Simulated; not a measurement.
## Cu wire along [100], 13 atoms a period: bands along the axis

Aim: is the Cu wire along [100], 13 atoms a period a metal or a semiconductor?

Main program and level: unnamed code; DFT PBE, plane waves, PAW; relaxation of a wire's period; PAW set soft_1, in the first sound run; inputs show where later runs differ.

### 1. Starting point

The cell holds 13 atoms: 13 Cu. Cell: a = 14.060 Å, b = 14.060 Å, c = 3.630 Å, α = 90.0°, β = 90.0°, γ = 90.0°. Vacuum lies along a and b. The structure's axis is c.

### 2. Relaxation of atoms and period

Band widths follow the bond lengths, so the wire is relaxed first. The atoms and the third cell vector are free; the box across stays fixed as vacuum. A Fermi-Dirac smearing is set since the result may be a metal. The pressure printed is a third of the stress's trace over the whole box, vacuum included; only the stress along the axis is relaxed.

File input.yaml:

```yaml
crystal:
  lattice:
    - [14.06, 0.0, 0.0]
    - [0.0, 14.06, 0.0]
    - [0.0, 0.0, 3.63]
  atoms:
    - { symbol: Cu, position: [0.241820768, 0.5, 0.0] }
    - { symbol: Cu, position: [0.370910384, 0.370910384, 0.0] }
    - { symbol: Cu, position: [0.370910384, 0.629089616, 0.0] }
    - { symbol: Cu, position: [0.5, 0.241820768, 0.0] }
    - { symbol: Cu, position: [0.5, 0.5, 0.0] }
    - { symbol: Cu, position: [0.5, 0.758179232, 0.0] }
    - { symbol: Cu, position: [0.629089616, 0.370910384, 0.0] }
    - { symbol: Cu, position: [0.629089616, 0.629089616, 0.0] }
    - { symbol: Cu, position: [0.758179232, 0.5, 0.0] }
    - { symbol: Cu, position: [0.370910384, 0.5, 0.5] }
    - { symbol: Cu, position: [0.5, 0.370910384, 0.5] }
    - { symbol: Cu, position: [0.5, 0.629089616, 0.5] }
    - { symbol: Cu, position: [0.629089616, 0.5, 0.5] }
kpoints:
  mp_grid: { grid: [1, 1, 23] }
scf:
  occupations: { method: fermi_dirac, width: 0.05 }
hamiltonian:
  xc: pbe
  pseudopotentials: { kind: paw, paw: { folder: soft_1 } }
relax:
  cell: { fix: [a, b, alpha, beta, gamma] }
  max_steps: 45
  f_tol: 0.03
```

Launch:

```bash
$ dft run input.yaml --threads 4 --pin off --max-ram 16384MiB --backend cpu --events-out ev --progress --plain --runs-dir out
```

Numbers of over 12 decimals in the logs are rounded to 6 here.

The program printed:

```text
Engine: dft, aarch64-unknown-linux-gnu
Pseudopotentials: kind: paw
Pseudopotential: Cu, paw, valence charge 19, recommended cutoff 420 eV (normal), soft_1/Cu.paw
Functional definition: PBE
  parameter kappa = 0.804
  parameter beta = 0.066725
  exchange = pbe_x(kappa = kappa, mu = beta*pi^2/3)
  correlation = pbe_c(beta = beta)
Crystal: 13 atoms, lattice volume = 717.591 Å³
Basis set: ecut = 420 eV, 13961 PW (Γ), exchange–correlation on 192×192×50 points (8 copies of the dense FFT grid, shifted against one another)
Bands: 149, of which v1, the nominal top of the filled ones, is band 124 counted from 1 (123 counted from 0)
Symmetry: 16 space group operations
Space group: P4/mmm (ITA 123), of the structure as read, at distance tolerance 9.0e-5 Å
k-points: 12 of 23
Non-local potential: Cu, projectors of the file, l = 0: 3, l = 1: 2, l = 2: 3, l = 3: 1
PAW form: soft (Blöchl's): semilocal exchange-correlation on the pseudo side does not see the compensation charge
PAW one-centre angular grid: Cu, 590 points (default); XC on 64 Gauss nodes
Initial density: superposition of atomic densities (neutral atoms: chi_scale 0, normalization atom)
Initial wavefunctions: pseudopotential atomic-orbital guess
Functional: x = pbe(κ = 0.804, μ = 0.219515), c = pbe(β = 0.066725)
SCF iter   1: F=—  HF=-86125.041283 eV  |F-HF|=—  |Δ(HF+E_count)|=         —  Δρ=9.49e-2  dr2=4.27e1  ethr=3.10e-3  ⟨swp⟩=8.1  Hψ=7826  notcnv=0  defer=44
preconditioner: auto → LDOS  [metal: Δε(μ)=0.042 eV  Ē_g=5.871 eV  σ=0.050 eV  W_gap=0.21  n_scr=162 (ndim 8)  ℏωp=16.6 eV  f_vac=0.672  D(μ)=9.46/eV (n_scr^D=36)  β→1.0]
SCF iter   2: F=—  HF=-86159.119706 eV  |F-HF|=—  |Δ(HF+E_count)|=    3.41e1  Δρ=1.77e-1  dr2=1.33e2  ethr=3.10e-3  ⟨swp⟩=4.0  Hψ=5474  notcnv=0  defer=192  recentre
SCF iter   3: F=—  HF=-86117.876233 eV  |F-HF|=—  |Δ(HF+E_count)|=    4.12e1  Δρ=2.99e-2  dr2=4.23e0  ethr=3.10e-3  ⟨swp⟩=4.0  Hψ=4936  notcnv=0  defer=198
SCF iter   4: F=—  HF=-86117.192497 eV  |F-HF|=—  |Δ(HF+E_count)|=   6.84e-1  Δρ=1.33e-2  dr2=7.90e-1  ethr=1.71e-3  ⟨swp⟩=2.3  Hψ=3025  notcnv=0  defer=186
SCF iter   5: F=—  HF=-86117.059610 eV  |F-HF|=—  |Δ(HF+E_count)|=   1.33e-1  Δρ=2.39e-3  dr2=2.74e-2  ethr=3.20e-4  ⟨swp⟩=2.0  Hψ=2790  notcnv=0  defer=186
SCF iter   6: F=—  HF=-86117.090562 eV  |F-HF|=—  |Δ(HF+E_count)|=   3.10e-2  Δρ=1.97e-3  dr2=2.06e-2  ethr=1.11e-5  ⟨swp⟩=2.0  Hψ=3156  notcnv=0  defer=186
SCF iter   7: F=—  HF=-86117.091885 eV  |F-HF|=—  |Δ(HF+E_count)|=   1.32e-3  Δρ=6.98e-4  dr2=2.70e-3  ethr=8.33e-6  ⟨swp⟩=2.0  Hψ=3007  notcnv=0  defer=186
SCF iter   8: F=—  HF=-86117.092070 eV  |F-HF|=—  |Δ(HF+E_count)|=   1.84e-4  Δρ=2.53e-4  dr2=4.36e-4  ethr=1.09e-6  ⟨swp⟩=2.0  Hψ=2464  notcnv=0  defer=186
SCF iter   9: F=—  HF=-86117.092174 eV  |F-HF|=—  |Δ(HF+E_count)|=   1.04e-4  Δρ=1.47e-4  dr2=1.29e-4  ethr=1.77e-7  ⟨swp⟩=2.0  Hψ=2457  notcnv=0  defer=186
SCF iter  10: F=—  HF=-86117.092197 eV  |F-HF|=—  |Δ(HF+E_count)|=   2.27e-5  Δρ=3.40e-5  dr2=6.18e-6  ethr=5.23e-8  ⟨swp⟩=2.0  Hψ=2374  notcnv=0  defer=186
SCF iter  11: F=—  HF=-86117.092243 eV  |F-HF|=—  |Δ(HF+E_count)|=   4.67e-5  Δρ=1.22e-5  dr2=7.81e-7  ethr=2.50e-9  ⟨swp⟩=2.0  Hψ=2511  notcnv=0  defer=186
SCF iter  12: F=—  HF=-86117.092246 eV  |F-HF|=—  |Δ(HF+E_count)|=   2.47e-6  Δρ=5.78e-6  dr2=1.93e-7  ethr=3.16e-10  ⟨swp⟩=2.0  Hψ=2434  notcnv=0  defer=186
SCF iter  13: F=-86117.092246 eV  HF=-86117.092246 eV  |F-HF|=6.59e-8  |Δ(HF+E_count)|=   9.29e-8  Δρ=4.35e-6  dr2=8.47e-8  ethr=4.05e-11  ⟨swp⟩=4.0  Hψ=5673  notcnv=0
SCF 1 converged in 13 iterations: F = -86117.092246 eV  dr2 = 8.47e-8
  greatest PAW one-centre occupation: 1.000 electrons in one spin orbital (limit 2), on the Cu atom at site 8 (counted from 0), in its partial waves of l = 0
relax step   1: F+E_penalty+E_count = -86117.09224594 eV  Δ(F+E_penalty+E_count) = +0.000e0 eV  max|allowed force component| = 9.288e-1 eV/Å  Δτ_max = 0.0000 Å  P = -1.922 GPa  Ω = 717.591 Å³  fix = [a, b, alpha, beta, gamma]  reactions: a -1.512, b -1.512 GPa  (13 SCF iters, dr2 threshold 1.00e-7 eV, accepted)
Crystal: 13 atoms, lattice volume = 695.894 Å³
Basis set: ecut = 420 eV, 13615 PW (Γ), exchange–correlation on 192×192×50 points (8 copies of the dense FFT grid, shifted against one another)
Initial density: handed on by an earlier stage of this run
Initial wavefunctions: those handed on with the density
iter 1 solved again at ethr=1.08e-4 eV; its pass at ethr=3.10e-3 eV (dr2=2.66e-1 eV) is discarded
SCF iter   1: F=—  HF=-86117.683690 eV  |F-HF|=—  |Δ(HF+E_count)|=         —  Δρ=7.79e-3  dr2=2.79e-1  ethr=1.08e-4  ⟨swp⟩=3.1  Hψ=8426  notcnv=0
preconditioner: auto → LDOS  [insulator: Δε(μ)=0.120 eV  Ē_g=6.471 eV  σ=0.050 eV  W_gap=0.52  n_scr=162 (ndim 8)  ℏωp=16.8 eV  f_vac=0.678  D(μ)=5.03/eV (n_scr^D=20)  ε∞_Penn≈7.8  β→1.0]
SCF iter   2: F=—  HF=-86117.926487 eV  |F-HF|=—  |Δ(HF+E_count)|=   2.43e-1  Δρ=1.88e-2  dr2=1.32e0  ethr=1.08e-4  ⟨swp⟩=3.1  Hψ=3714  notcnv=0  recentre
SCF iter   3: F=—  HF=-86117.638179 eV  |F-HF|=—  |Δ(HF+E_count)|=   2.88e-1  Δρ=2.73e-3  dr2=3.34e-2  ethr=1.08e-4  ⟨swp⟩=2.0  Hψ=3660  notcnv=0  defer=192
SCF iter   4: F=—  HF=-86117.631890 eV  |F-HF|=—  |Δ(HF+E_count)|=   6.29e-3  Δρ=1.13e-3  dr2=6.15e-3  ethr=1.35e-5  ⟨swp⟩=2.0  Hψ=2470  notcnv=0  defer=192
SCF iter   5: F=—  HF=-86117.631067 eV  |F-HF|=—  |Δ(HF+E_count)|=   8.23e-4  Δρ=2.63e-4  dr2=3.25e-4  ethr=2.49e-6  ⟨swp⟩=2.0  Hψ=2415  notcnv=0  defer=192
SCF iter   6: F=—  HF=-86117.631505 eV  |F-HF|=—  |Δ(HF+E_count)|=   4.38e-4  Δρ=2.06e-4  dr2=1.80e-4  ethr=1.31e-7  ⟨swp⟩=2.0  Hψ=2519  notcnv=0  defer=192
SCF iter   7: F=—  HF=-86117.631477 eV  |F-HF|=—  |Δ(HF+E_count)|=   2.80e-5  Δρ=3.54e-5  dr2=6.30e-6  ethr=7.30e-8  ⟨swp⟩=2.0  Hψ=2433  notcnv=0  defer=192
SCF iter   8: F=—  HF=-86117.631481 eV  |F-HF|=—  |Δ(HF+E_count)|=   3.48e-6  Δρ=1.57e-5  dr2=1.32e-6  ethr=5.26e-10  ⟨swp⟩=5.0  Hψ=5744  notcnv=0
SCF iter   9: F=-86117.631482 eV  HF=-86117.631482 eV  |F-HF|=5.42e-8  |Δ(HF+E_count)|=   7.79e-7  Δρ=5.98e-6  dr2=1.77e-7  ethr=5.26e-10  ⟨swp⟩=3.8  Hψ=5068  notcnv=0
SCF 2 converged in 9 iterations: F = -86117.631482 eV  dr2 = 1.77e-7
relax step   2: F+E_penalty+E_count = -86117.63148168 eV  Δ(F+E_penalty+E_count) = -5.392e-1 eV  max|allowed force component| = 4.497e-1 eV/Å  Δτ_max = 0.0723 Å  P = -1.018 GPa  Ω = 695.894 Å³  energy of the carried Pulay correction = +4.352e-3 eV  fix = [a, b, alpha, beta, gamma]  reactions: a -0.611, b -0.611 GPa  (9 SCF iters, dr2 threshold 1.30e-6 eV, accepted)
Crystal: 13 atoms, lattice volume = 661.052 Å³
[...]
relax step   8: F+E_penalty+E_count = -86118.87494675 eV  Δ(F+E_penalty+E_count) = +3.459e-2 eV  max|allowed force component| = 6.223e-2 eV/Å  Δτ_max = 0.1699 Å  P = +1.010 GPa  Ω = 484.932 Å³  energy of the carried Pulay correction = +5.488e-2 eV  fix = [a, b, alpha, beta, gamma]  (10 SCF iters, dr2 threshold 1.30e-6 eV, rejected (line search))
relax step   9: F+E_penalty+E_count = -86119.00164366 eV  Δ(F+E_penalty+E_count) = -9.211e-2 eV  max|allowed force component| = 3.095e-2 eV/Å  Δτ_max = 0.0924 Å  P = -0.268 GPa  Ω = 513.952 Å³  energy of the carried Pulay correction = +4.690e-2 eV  fix = [a, b, alpha, beta, gamma]  reactions: a +0.010, b +0.010 GPa  (15 SCF iters, accepted)
relax step  10: F+E_penalty+E_count = -86119.02941390 eV  Δ(F+E_penalty+E_count) = -2.777e-2 eV  max|allowed force component| = 1.704e-2 eV/Å  Δτ_max = 0.0448 Å  P = +0.030 GPa  Ω = 503.315 Å³  energy of the carried Pulay correction = +4.978e-2 eV  fix = [a, b, alpha, beta, gamma]  reactions: a -0.002, b -0.002 GPa  (8 SCF iters, dr2 threshold 1.30e-6 eV, accepted)
relax step  11: F+E_penalty+E_count = -86119.02988244 eV  Δ(F+E_penalty+E_count) = -4.685e-4 eV  max|allowed force component| = 1.656e-3 eV/Å  Δτ_max = 0.0085 Å  P = +0.039 GPa  Ω = 504.795 Å³  energy of the carried Pulay correction = +4.938e-2 eV  fix = [a, b, alpha, beta, gamma]  reactions: a +0.063, b +0.063 GPa  (9 SCF iters, dr2 threshold 2.26e-8 eV, accepted)
Basis set: ecut = 420 eV, 9909 PW (Γ), exchange–correlation on 192×192×36 points (8 copies of the dense FFT grid, shifted against one another)
Initial wavefunctions: pseudopotential atomic-orbital guess (no wavefunctions were taken with the density)
iter 1 solved again at ethr=9.89e-7 eV; its pass at ethr=3.10e-3 eV (dr2=2.44e-3 eV) is discarded
SCF iter   1: F=—  HF=-86119.002848 eV  |F-HF|=—  |Δ(HF+E_count)|=         —  Δρ=3.50e-4  dr2=1.88e-4  ethr=9.89e-7  ⟨swp⟩=3.6  Hψ=11915  notcnv=0
preconditioner: auto → LDOS  [metal: Δε(μ)=0.121 eV  Ē_g=7.234 eV  σ=0.050 eV  W_gap=0.50  n_scr=96 (ndim 8)  ℏωp=19.8 eV  f_vac=0.608  D(μ)=3.38/eV (n_scr^D=20)  β→1.0]
SCF iter   2: F=—  HF=-86119.004461 eV  |F-HF|=—  |Δ(HF+E_count)|=   1.61e-3  Δρ=1.48e-3  dr2=6.75e-3  ethr=7.61e-8  ⟨swp⟩=3.0  Hψ=4203  notcnv=0
SCF iter   3: F=—  HF=-86119.006862 eV  |F-HF|=—  |Δ(HF+E_count)|=   2.40e-3  Δρ=2.48e-3  dr2=1.73e-2  ethr=7.61e-8  ⟨swp⟩=3.4  Hψ=4370  notcnv=0  recentre
SCF iter   4: F=—  HF=-86119.002978 eV  |F-HF|=—  |Δ(HF+E_count)|=   3.88e-3  Δρ=2.52e-4  dr2=1.96e-4  ethr=7.61e-8  ⟨swp⟩=3.0  Hψ=4350  notcnv=0
SCF iter   5: F=—  HF=-86119.002958 eV  |F-HF|=—  |Δ(HF+E_count)|=   2.03e-5  Δρ=1.23e-4  dr2=5.59e-5  ethr=7.61e-8  ⟨swp⟩=2.0  Hψ=2673  notcnv=0
SCF iter   6: F=—  HF=-86119.002972 eV  |F-HF|=—  |Δ(HF+E_count)|=   1.44e-5  Δρ=2.99e-5  dr2=4.25e-6  ethr=2.26e-8  ⟨swp⟩=2.0  Hψ=2321  notcnv=0
SCF iter   7: F=—  HF=-86119.003298 eV  |F-HF|=—  |Δ(HF+E_count)|=   3.26e-4  Δρ=1.12e-5  dr2=5.47e-7  ethr=1.72e-9  ⟨swp⟩=2.0  Hψ=2600  notcnv=0
SCF iter   8: F=—  HF=-86119.003299 eV  |F-HF|=—  |Δ(HF+E_count)|=   5.54e-7  Δρ=2.86e-6  dr2=5.32e-8  ethr=2.22e-10  ⟨swp⟩=2.0  Hψ=2642  notcnv=0
SCF iter   9: F=—  HF=-86119.003299 eV  |F-HF|=—  |Δ(HF+E_count)|=   2.72e-8  Δρ=2.31e-6  dr2=1.74e-8  ethr=2.15e-11  ⟨swp⟩=2.1  Hψ=2640  notcnv=0
SCF iter  10: F=—  HF=-86119.003299 eV  |F-HF|=—  |Δ(HF+E_count)|=   2.75e-9  Δρ=8.20e-7  dr2=2.56e-9  ethr=7.03e-12  ⟨swp⟩=2.0  Hψ=3029  notcnv=0
SCF iter  11: F=—  HF=-86119.003299 eV  |F-HF|=—  |Δ(HF+E_count)|=   1.12e-9  Δρ=2.37e-7  dr2=1.88e-10  ethr=1.04e-12  ⟨swp⟩=2.1  Hψ=2615  notcnv=0
SCF iter  12: F=-86119.003299 eV  HF=-86119.003299 eV  |F-HF|=1.75e-10  |Δ(HF+E_count)|=   1.53e-9  Δρ=1.46e-7  dr2=7.24e-11  ethr=1.00e-12  ⟨swp⟩=4.2  Hψ=5681  notcnv=0
SCF 12 converged in 12 iterations: F = -86119.003299 eV  dr2 = 7.24e-11
relax step  12: F+E_penalty+E_count = -86119.00329897 eV  Δ(F+E_penalty+E_count) = +2.658e-2 eV  max|allowed force component| = 1.885e-3 eV/Å  Δτ_max = 0.0000 Å  P = +0.023 GPa  Ω = 504.795 Å³  fix = [a, b, alpha, beta, gamma]  reactions: a +0.057, b +0.057 GPa  stress off target by 4.54e-2 GPa on what of the cell is left free  SCF on the basis re-selected at this cell (its energy is not comparable with the rows above)  (12 SCF iters)
basis re-selected at this cell: Δ(F+E_penalty+E_count) = +2.658e-2 eV, ΔP = -0.016 GPa vs the last step (what re-selecting the basis moved, of the pressure what is left beyond the Pulay correction that the steps carried, after the strain that the cell walked since its last selection, with what the two solves' SCF thresholds leave and, on support functions, any second-order correction that the steps lacked; it is no measure of the basis error at this ecutwfc). The dense FFT grid was sized anew with the basis: this SCF ran on 96×96×18 points, the steps before it on 96×96×25, so part of this shift can come from that change (see relax.cell in the input reference). [rest of the remark cut]
SCF converged after 12 iterations
Free energy (F): -86119.003299 eV
Harris-Foulkes:  -86119.003299 eV  (|F-HF|=1.75e-10)
Internal energy: -86118.973171 eV  (E = F + TS)
E sigma→0 (E₀):  -86118.988235 eV
Entropy (-TS):   -0.030128 eV (-2.318 meV/atom)
Fermi energy:    2.092467 eV
--- Per-component energies (eV) ---
  E_band       = -8216.253544
  E_kinetic    = 3399.277624
  E_local      = -249080.610905  (includes V_loc(G=0)·N_el)
  E_nonlocal   = 11634.041056
  E_hartree    = 118353.032230
  E_xc         = -880.161155
  E_vxc        = -1134.927261  (∫ρ·V_xc dr)
  E_paw        = -23649.332075  (= ΣΔE_a)
  E_vpaw       = -9740.115039  (= ΣTr[D̂ρ^β])
  E_aug_tail   = 0.013089  (compensation charges beyond the density's cutoff)
  E_ewald      = 54104.766964
  E_smearing   = -0.030128  (= −TS)
  E_closure    = 0.000000  (closes the sum)
  Σ components = -86119.003299   (vs F -86119.003299, Δ=0.00e0)
--- Forces (eV/Å), atoms counted from 1 ---
  atom   1  Cu    -0.00165823    -0.00000000    -0.00000000
  atom   2  Cu     0.00031129     0.00031129     0.00000000
  atom   3  Cu     0.00031129    -0.00031129     0.00000000
  atom   4  Cu    -0.00000000    -0.00165823     0.00000000
  atom   5  Cu     0.00000000     0.00000000     0.00000000
  atom   6  Cu     0.00000000     0.00165823     0.00000000
  atom   7  Cu    -0.00031129     0.00031129     0.00000000
  atom   8  Cu    -0.00031129    -0.00031129     0.00000000
  atom   9  Cu     0.00165823    -0.00000000    -0.00000000
  atom  10  Cu    -0.00188476     0.00000000     0.00000000
  atom  11  Cu     0.00000000    -0.00188476     0.00000000
  atom  12  Cu    -0.00000000     0.00188476     0.00000000
  atom  13  Cu     0.00188476     0.00000000     0.00000000
  max |Σ_I F_I| component: 2.17e-19 eV/Å
--- Stress (GPa, compression-positive) ---
        0.057387      -0.000000       0.000000
       -0.000000       0.057387      -0.000000
        0.000000      -0.000000      -0.045394
  P = ⅓ Tr σ = 0.0231 GPa (0.231 kbar)
--- Relaxed structure (11 steps of the walk, 10 accepted, 1 SCFs on fresh bases) ---
  F+E_penalty+E_count = -86119.00329897 eV   max|allowed force component| = 1.885e-3 eV/Å   (the final SCF, on the basis selected at the relaxed cell)
  cell:  # Å, volume = 504.7953 Å³
    - [14.06, 0.0, 0.0]
    - [0.0, 14.06, 0.0]
    - [0.0, 0.0, 2.553552]
  atoms:
    - { symbol: Cu, position: [0.209481, 0.500000, 0.0] }
    - { symbol: Cu, position: [0.347860, 0.347860, 0.0] }
    - { symbol: Cu, position: [0.347860, 0.652140, 0.0] }
    - { symbol: Cu, position: [0.500000, 0.209481, 0.0] }
    - { symbol: Cu, position: [0.500000, 0.500000, 0.0] }
    - { symbol: Cu, position: [0.500000, 0.790519, 0.0] }
    - { symbol: Cu, position: [0.652140, 0.347860, 0.0] }
    - { symbol: Cu, position: [0.652140, 0.652140, 0.0] }
    - { symbol: Cu, position: [0.790519, 0.500000, 0.0] }
    - { symbol: Cu, position: [0.352320, 0.500000, 0.5] }
    - { symbol: Cu, position: [0.500000, 0.352320, 0.5] }
    - { symbol: Cu, position: [0.500000, 0.647680, 0.5] }
    - { symbol: Cu, position: [0.647680, 0.500000, 0.5] }
```

Wall time 6.5 min (4 threads of Arm Neoverse V1, shared host); peak memory 2.6 GiB.

(Continued in part 2 of 2.)

[Logs are printed without paths, hosts, clocks, repeated set-up lines and the standing remarks that a program may print on its own settings, such as how far it seeks lower states.]

[Hosts, paths, dates, database ids (printed as entryN), source tags and the programs' standing remarks are cut or masked in the printed files.]
